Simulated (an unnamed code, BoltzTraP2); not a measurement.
# LuP (invented, zincblende type): deformation potentials from strained cells

What does a small strain do to the gap and valleys of LuP (invented, zincblende type)? The cell was relaxed beforehand at this level; its volume lies 32.2 % under that of the starting entry.

Calculated with the unnamed code; DFT LDA, scalar-relativistic, plane waves, PAW.

## 1. The structure

Symmetry: F-43m, No. 216, cubic system. Conventional cell: a = 6.027 Å, b = 6.027 Å, c = 6.027 Å, α = 90.00°, β = 90.00°, γ = 90.00°. Nearest to Lu lie 4 P at 2.61 Å. Nearest to P lie 4 Lu at 2.61 Å. Farther neighbours are not listed.

Coordinates:

```cif
data_structure
_symmetry_space_group_name_H-M 'F-43m'
_symmetry_Int_Tables_number 216
_cell_length_a 6.0266
_cell_length_b 6.0266
_cell_length_c 6.0266
_cell_angle_alpha 90.000
_cell_angle_beta 90.000
_cell_angle_gamma 90.000
_cell_volume 218.89
loop_
_atom_site_label
_atom_site_type_symbol
_atom_site_symmetry_multiplicity
_atom_site_Wyckoff_symbol
_atom_site_fract_x
_atom_site_fract_y
_atom_site_fract_z
_atom_site_occupancy
Lu1 Lu 4 a 0.00000 0.00000 0.00000 1
P1 P 4 c 0.25000 0.25000 0.25000 1
```

## 2. Tighter thresholds

The runs that follow take small differences, which need a base closer to rest than an ordinary relaxation gives.

File input.yaml:

```yaml
crystal:
  lattice:
    - [0.0, 3.0133163475, 3.0133163475]
    - [3.0133163475, 0.0, 3.0133163475]
    - [3.0133163475, 3.0133163475, 0.0]
  atoms:
    - { symbol: Lu, position: [0.0, 0.0, 0.0] }
    - { symbol: P, position: [0.75, 0.75, 0.75] }
kpoints:
  mp_grid: { grid: [8, 8, 8] }
hamiltonian:
  xc: lda
scf:
  occupations: { method: fixed }
output:
  forces: true
  stress: true
  eigenvalues: true
relax:
  adjacent_minimum: "off"
  f_tol: 0.001
  max_steps: 60
  cell: { stress_tol: 0.01 }
```

Run with:

```sh
dft run input.yaml --threads 2 --pin off --max-ram 5120MiB --backend cpu --events-out ev --progress --plain --runs-dir out
```

Numbers of over 12 decimals in the logs are rounded to 6 here.

The log of the run:

```text
Engine: dft, aarch64-unknown-linux-gnu
Pseudopotentials: kind: paw
Pseudopotential: Lu, paw, valence charge 25, recommended cutoff 420 eV (normal), Lu.paw
Pseudopotential: P, paw, valence charge 5, recommended cutoff 420 eV (normal), P.paw
Functional definition: SPW92
  exchange = slater_x
  correlation = pw_c
Crystal: 2 atoms, lattice volume = 54.722 Å³
Basis set: ecut = 420 eV, 1067 PW (Γ)
[...]
--- Relaxed structure (1 steps of the walk, 1 accepted, 1 SCFs on fresh bases) ---
  F+E_penalty+E_count = -15220.85824184 eV   max|allowed force component| = 2.598e-16 eV/Å   (the final SCF, on the basis selected at the relaxed cell)
  cell:  # Å, volume = 54.7223 Å³
    - [0.0, 3.0133163475, 3.0133163475]
    - [3.0133163475, 0.0, 3.0133163475]
    - [3.0133163475, 3.0133163475, 0.0]
  atoms:
    - { symbol: Lu, position: [0.0, 0.0, 0.0] }
    - { symbol: P, position: [0.750000, 0.750000, 0.750000] }
[key lines of the parts left out:]
SCF converged after 7 iterations
Free energy (F): -15220.858242 eV
Fermi energy:    7.571024 eV
P = ⅓ Tr σ = -0.0016 GPa (-0.016 kbar)
```

Elapsed: 4.7 s, on 2 threads of Arm Neoverse V1, shared host; peak memory 0.34 GiB; 9.1 s of CPU time.

Little changed from the start: no atom moved by 0.005 Å and no cell edge by 0.1 %.

This step gave:

```
free energy                         : -15220.8582 eV
pressure                            : -0.001596 GPa
energy per atom                     : -7610.4291 eV
volume per atom                     : 27.36 Å³
VBM k                               : 0, -0.5, -0.5
CBM k                               : 0, -0.5, -0.5
gap on the ground-state mesh        : 1.448 eV
direct gap on the ground-state mesh : 1.448 eV
```

## 3. Curvature at the band edges

Central differences along 13 directions give the curvature at each extremum. Two step lengths are used, which the caption names.

input.yaml, the sections that differ from step 2:

```yaml
scf:
  occupations: { method: gaussian, width: 0.01 }
  n_extra_bands: 8
output:
  eigenvalues: true
  eigenstates:
    kpoints:
      - [0.0, -0.5, -0.5]
      - [0.0, -0.496163326, -0.496163326]
      - [0.003836674, -0.5, -0.496163326]
      - [0.003836674, -0.496163326, -0.5]
      - [0.002712938, -0.497287062, -0.494574124]
      - [-0.002712938, -0.497287062, -0.5]
      - [0.002712938, -0.494574124, -0.497287062]
      - [-0.002712938, -0.5, -0.497287062]
      [... 98 more points cut here ...]
checkpoint:
  read: start.run
  write: ck
  compress: false
  write_wavefunctions: false
  write_every: 100000
# crystal, kpoints, hamiltonian: as in step 2
# relax: removed
```

The log of the run:

```text
[...]
Crystal: 2 atoms, lattice volume = 54.722 Å³
Basis set: ecut = 420 eV, 1067 PW (Γ)
Bands: 23, of which v1, the nominal top of the filled ones, is band 15 counted from 1 (14 counted from 0)
Symmetry: 24 space group operations
[...]
k-points: 29 of 512 (time reversal used)
[...]
--- Band table (eV; the first three rows and the last of 29) ---
  k-point 0: bands = [... 11 lower, 3.8504, 6.7152, 6.7152, 6.7152, 10.6703, 11.2789, 11.2789, 15.2328, ... 4 higher]
  k-point 1: bands = [... 11 lower, 3.8505, 6.3666, 6.7784, 6.7784, 11.1600, 11.1600, 11.2903, 14.7450, ... 4 higher]
  k-point 2: bands = [... 11 lower, 3.8525, 5.7831, 6.9113, 6.9113, 11.0869, 11.0869, 12.2485, 13.6396, ... 4 higher]
  k-point 28: bands = [... 11 lower, 3.8597, 5.9677, 6.0178, 7.4752, 9.1804, 11.1202, 12.1678, 12.9451, ... 4 higher]
[key lines of the parts left out:]
SCF converged after 2 iterations
Free energy (F): -15220.858242 eV
Fermi energy:    8.295251 eV
```

The job ended after 7.4 s (2 threads; peak memory 0.33 GiB; 14 s of CPU time).

This step gave:

```yaml
gap: 1.448 eV
least_direct_gap_at_the_extrema: 1.448 eV
```

Principal masses from central differences at 0.008 and 0.03 1/Å; none where several bands meet, where no mass tensor could be fitted or where the gap at the point is too small for a parabola. Band extrema:

```csv
band,point,k1,k2,k3,valleys in the zone,degeneracy,E - E_VBM (eV),direct gap there (eV),m1 (m_e),m2 (m_e),m3 (m_e),DOS mass of one valley (m_e),conductivity mass (m_e),non-parabolicity (1/eV)
conduction,X,0,-0.5,-0.5,3,1,1.448,1.448,2.44,2.44,2.49,2.46,2.46,-
valence,X,0,-0.5,-0.5,3,2,0,1.448,-,-,-,-,-,-
```

The refined gap is 1.448 eV, within a few meV of the value on the ground-state mesh. Spin–orbit coupling is left out, and with these heavy atoms it can move the edges and change the masses.

## 4. Strained cell: uniform, +0.5 %

Uniform scaling of the cell gives the volume potentials and the stiffness against it.

The cell differs from the one that the last finished run ended in (a 4.261 → 4.283 Å, b 4.261 → 4.283 Å, c 4.261 → 4.283 Å).

File input.yaml:

```yaml
crystal:
  lattice:
    - [0.0, 3.0283829292, 3.0283829292]
    - [3.0283829292, 0.0, 3.0283829292]
    - [3.0283829292, 3.0283829292, 0.0]
  atoms:
    - { symbol: Lu, position: [0.0, 0.0, 0.0] }
    - { symbol: P, position: [0.75, 0.75, 0.75] }
kpoints:
  mp_grid: { grid: [6, 6, 6] }
hamiltonian:
  xc: lda
scf:
  occupations: { method: gaussian, width: 0.01 }
  n_extra_bands: 7
output:
  forces: true
  stress: true
  eigenvalues: true
  eigenstates:
    kpoints:
      - [0.0, 0.5, 0.5]
      - [0.5, 0.0, 0.5]
      - [0.5, 0.5, 0.0]
      - [0.0, 0.5, 0.5]
      - [0.5, 0.0, 0.5]
      - [0.5, 0.5, 0.0]
  write_potential: true
  volumetric_format: npy
```

The log of the run:

```text
[...]
Crystal: 2 atoms, lattice volume = 55.547 Å³
Basis set: ecut = 420 eV, 1067 PW (Γ)
Bands: 22, of which v1, the nominal top of the filled ones, is band 15 counted from 1 (14 counted from 0)
Symmetry: 24 space group operations
[...]
k-points: 16 of 216 (time reversal used)
[...]
k-point 0: bands = [... 11 lower, 3.6348, 6.5656, 6.5656, 6.5656, 10.4323, 11.0930, 11.0930, 15.0047, ... 3 higher]
  k-point 1: bands = [... 11 lower, 3.6350, 6.0170, 6.6681, 6.6681, 10.9262, 10.9262, 11.4231, 14.1644, ... 3 higher]
  k-point 2: bands = [... 11 lower, 3.6369, 5.3464, 6.8276, 6.8276, 11.0525, 11.0525, 11.7502, 13.0442, ... 3 higher]
  k-point 15: bands = [... 11 lower, 3.6437, 5.3002, 6.4966, 7.3175, 8.9867, 10.8562, 12.0035, 12.6523, ... 3 higher]
[key lines of the parts left out:]
SCF converged after 6 iterations
Free energy (F): -15220.855721 eV
Fermi energy:    8.127532 eV
P = ⅓ Tr σ = -0.9618 GPa (-9.618 kbar)
```

Run time: 2.1 s. Hardware: 2 threads; peak memory 0.39 GiB; 3.7 s of CPU time.

From the run's Fermi level; bands 1 to 15 are filled. Levels at the listed points:

```csv
k1,k2,k3,band 13 (eV),band 14 (eV),band 15 (eV),band 16 (eV),band 17 (eV),band 18 (eV)
0,0.5,0.5,-3.288,-0.7368,-0.7368,0.7367,2.442,4.327
0.5,0,0.5,-3.288,-0.7368,-0.7368,0.7367,2.442,4.327
0.5,0.5,0,-3.288,-0.7368,-0.7368,0.7367,2.442,4.327
0,0.5,0.5,-3.288,-0.7368,-0.7368,0.7367,2.442,4.327
0.5,0,0.5,-3.288,-0.7368,-0.7368,0.7367,2.442,4.327
0.5,0.5,0,-3.288,-0.7368,-0.7368,0.7367,2.442,4.327
```

The pressure is -0.96 GPa.

The run ends at a pressure of -0.96 GPa.

## 5. Strained cell: uniform, -0.5 %

The opposite sign, so that central differences cancel the even orders.

The cell differs from the one that the last finished run ended in (a 4.283 → 4.240 Å, b 4.283 → 4.240 Å, c 4.283 → 4.240 Å).

input.yaml, as its differences from that of step 4:

```diff
@@ -2,5 +2,5 @@
   lattice:
-    - [0.0, 3.0283829292, 3.0283829292]
-    - [3.0283829292, 0.0, 3.0283829292]
-    - [3.0283829292, 3.0283829292, 0.0]
+    - [0.0, 2.9982497658, 2.9982497658]
+    - [2.9982497658, 0.0, 2.9982497658]
+    - [2.9982497658, 2.9982497658, 0.0]
   atoms:
```

The log of the run:

```text
[...]
Crystal: 2 atoms, lattice volume = 53.906 Å³
Basis set: ecut = 420 eV, 1067 PW (Γ)
Bands: 22, of which v1, the nominal top of the filled ones, is band 15 counted from 1 (14 counted from 0)
Symmetry: 24 space group operations
[...]
k-points: 16 of 216 (time reversal used)
[...]
k-point 0: bands = [... 11 lower, 4.0691, 6.8676, 6.8676, 6.8676, 10.9123, 11.4677, 11.4677, 15.4640, ... 3 higher]
  k-point 1: bands = [... 11 lower, 4.0693, 6.3197, 6.9759, 6.9759, 11.2930, 11.2930, 11.9104, 14.6525, ... 3 higher]
  k-point 2: bands = [... 11 lower, 4.0697, 5.6485, 7.1429, 7.1429, 11.4275, 11.4275, 12.1805, 13.5483, ... 3 higher]
  k-point 15: bands = [... 11 lower, 4.0790, 5.5956, 6.8287, 7.6816, 9.2995, 11.2487, 12.4309, 13.0879, ... 3 higher]
[key lines of the parts left out:]
SCF converged after 6 iterations
Free energy (F): -15220.855728 eV
Fermi energy:    8.466458 eV
P = ⅓ Tr σ = 1.0142 GPa (10.142 kbar)
```

Elapsed: 2.1 s, on 2 threads; peak memory 0.39 GiB.

From the run's Fermi level; bands 1 to 15 are filled. Levels at the listed points:

```csv
k1,k2,k3,band 13 (eV),band 14 (eV),band 15 (eV),band 16 (eV),band 17 (eV),band 18 (eV)
0,0.5,0.5,-3.344,-0.7111,-0.7111,0.7111,2.508,4.416
0.5,0,0.5,-3.344,-0.7111,-0.7111,0.7111,2.508,4.416
0.5,0.5,0,-3.344,-0.7111,-0.7111,0.7111,2.508,4.416
0,0.5,0.5,-3.344,-0.7111,-0.7111,0.7111,2.508,4.416
0.5,0,0.5,-3.344,-0.7111,-0.7111,0.7111,2.508,4.416
0.5,0.5,0,-3.344,-0.7111,-0.7111,0.7111,2.508,4.416
```

The pressure is 1.01 GPa.

The run ends at a pressure of 1.01 GPa.

## 6. Strained cell: along z, +0.5 %

A stretch along z lowers the symmetry: it can split degenerate edges and shift valleys on the z axis against those on x and y.

The cell differs from the one that the last finished run ended in (a 4.240 → 4.272 Å, b 4.240 → 4.272 Å, c 4.240 → 4.261 Å).

input.yaml, as its differences from that of step 5:

```diff
@@ -2,5 +2,5 @@
   lattice:
-    - [0.0, 2.9982497658, 2.9982497658]
-    - [2.9982497658, 0.0, 2.9982497658]
-    - [2.9982497658, 2.9982497658, 0.0]
+    - [0.0, 3.0133163475, 3.0283829292]
+    - [3.0133163475, 0.0, 3.0283829292]
+    - [3.0133163475, 3.0133163475, 0.0]
   atoms:
```

The log of the run:

```text
[...]
Crystal: 2 atoms, lattice volume = 54.996 Å³
Basis set: ecut = 420 eV, 1067 PW (Γ)
Bands: 22, of which v1, the nominal top of the filled ones, is band 15 counted from 1 (14 counted from 0)
Symmetry: 8 space group operations
[...]
k-points: 30 of 216 (time reversal used)
[...]
k-point 0: bands = [... 11 lower, 3.7785, 6.6599, 6.6679, 6.6679, 10.5902, 11.1961, 11.2379, 15.1323, ... 3 higher]
  k-point 1: bands = [... 11 lower, 3.7787, 6.1167, 6.7652, 6.7739, 11.0308, 11.0635, 11.5845, 14.3257, ... 3 higher]
  k-point 2: bands = [... 11 lower, 3.7800, 5.4458, 6.9229, 6.9403, 11.1698, 11.1825, 11.8923, 13.2103, ... 3 higher]
  k-point 29: bands = [... 11 lower, 3.7881, 4.9227, 7.5234, 7.5234, 8.9577, 10.7038, 12.5906, 12.5906, ... 3 higher]
[key lines of the parts left out:]
SCF converged after 6 iterations
Free energy (F): -15220.857939 eV
Fermi energy:    8.240528 eV
P = ⅓ Tr σ = -0.3300 GPa (-3.300 kbar)
```

Wall time 3.5 s (2 threads); peak memory 0.39 GiB; 6.5 s of CPU time.

From the run's Fermi level; bands 1 to 15 are filled. Levels at the listed points:

```csv
k1,k2,k3,band 13 (eV),band 14 (eV),band 15 (eV),band 16 (eV),band 17 (eV),band 18 (eV)
0,0.5,0.5,-3.303,-0.7403,-0.7324,0.732,2.462,4.354
0.5,0,0.5,-3.303,-0.7403,-0.7324,0.732,2.462,4.354
0.5,0.5,0,-3.318,-0.7172,-0.7172,0.7171,2.463,4.35
0,0.5,0.5,-3.303,-0.7403,-0.7324,0.732,2.462,4.354
0.5,0,0.5,-3.303,-0.7403,-0.7324,0.732,2.462,4.354
0.5,0.5,0,-3.318,-0.7172,-0.7172,0.7171,2.463,4.35
```

At this level the gap is 1.43 eV on the k-mesh of the self-consistent run, which can miss the band edges.

## 7. Strained cell: along z, -0.5 %

The same strain reversed: the difference of the two runs gives the linear term.

The cell differs from the one that the last finished run ended in (a 4.272 → 4.251 Å, b 4.272 → 4.251 Å, γ 59.8 → 60.2°).

input.yaml, as its differences from that of step 6:

```diff
@@ -2,4 +2,4 @@
   lattice:
-    - [0.0, 3.0133163475, 3.0283829292]
-    - [3.0133163475, 0.0, 3.0283829292]
+    - [0.0, 3.0133163475, 2.9982497658]
+    - [3.0133163475, 0.0, 2.9982497658]
     - [3.0133163475, 3.0133163475, 0.0]
```

The log of the run:

```text
[...]
Crystal: 2 atoms, lattice volume = 54.449 Å³
Basis set: ecut = 420 eV, 1067 PW (Γ)
Bands: 22, of which v1, the nominal top of the filled ones, is band 15 counted from 1 (14 counted from 0)
Symmetry: 8 space group operations
[...]
k-points: 30 of 216 (time reversal used)
[...]
k-point 0: bands = [... 11 lower, 3.9234, 6.7633, 6.7633, 6.7711, 10.7502, 11.3202, 11.3636, 15.2974, ... 3 higher]
  k-point 1: bands = [... 11 lower, 3.9236, 6.2177, 6.8678, 6.8765, 11.1533, 11.1855, 11.7469, 14.4885, ... 3 higher]
  k-point 2: bands = [... 11 lower, 3.9243, 5.5464, 7.0279, 7.0454, 11.2950, 11.3074, 12.0357, 13.3784, ... 3 higher]
  k-point 29: bands = [... 11 lower, 3.9328, 5.0362, 7.6193, 7.6193, 9.0822, 10.8371, 12.7437, 12.7437, ... 3 higher]
[key lines of the parts left out:]
SCF converged after 6 iterations
Free energy (F): -15220.857955 eV
Fermi energy:    8.354680 eV
P = ⅓ Tr σ = 0.3284 GPa (3.284 kbar)
```

Elapsed: 3.4 s, on 2 threads; peak memory 0.39 GiB.

From the run's Fermi level; bands 1 to 15 are filled. Levels at the listed points:

```csv
k1,k2,k3,band 13 (eV),band 14 (eV),band 15 (eV),band 16 (eV),band 17 (eV),band 18 (eV)
0,0.5,0.5,-3.333,-0.7201,-0.7123,0.7123,2.483,4.378
0.5,0,0.5,-3.333,-0.7201,-0.7123,0.7123,2.483,4.378
0.5,0.5,0,-3.318,-0.7354,-0.7354,0.7275,2.482,4.389
0,0.5,0.5,-3.333,-0.7201,-0.7123,0.7123,2.483,4.378
0.5,0,0.5,-3.333,-0.7201,-0.7123,0.7123,2.483,4.378
0.5,0.5,0,-3.318,-0.7354,-0.7354,0.7275,2.482,4.389
```

The run ends at a pressure of 0.33 GPa.

(Part 1 of 2 ends here.)

[Launcher and loader lines and one remark on files are left out of these logs.]

[Logs are printed without paths, hosts, clocks, repeated set-up lines and the standing remarks that a program may print on its own settings, such as how far it seeks lower states.]

[Hosts, paths, dates, database ids (printed as entryN), source tags and the programs' standing remarks are cut or masked in the printed files.]
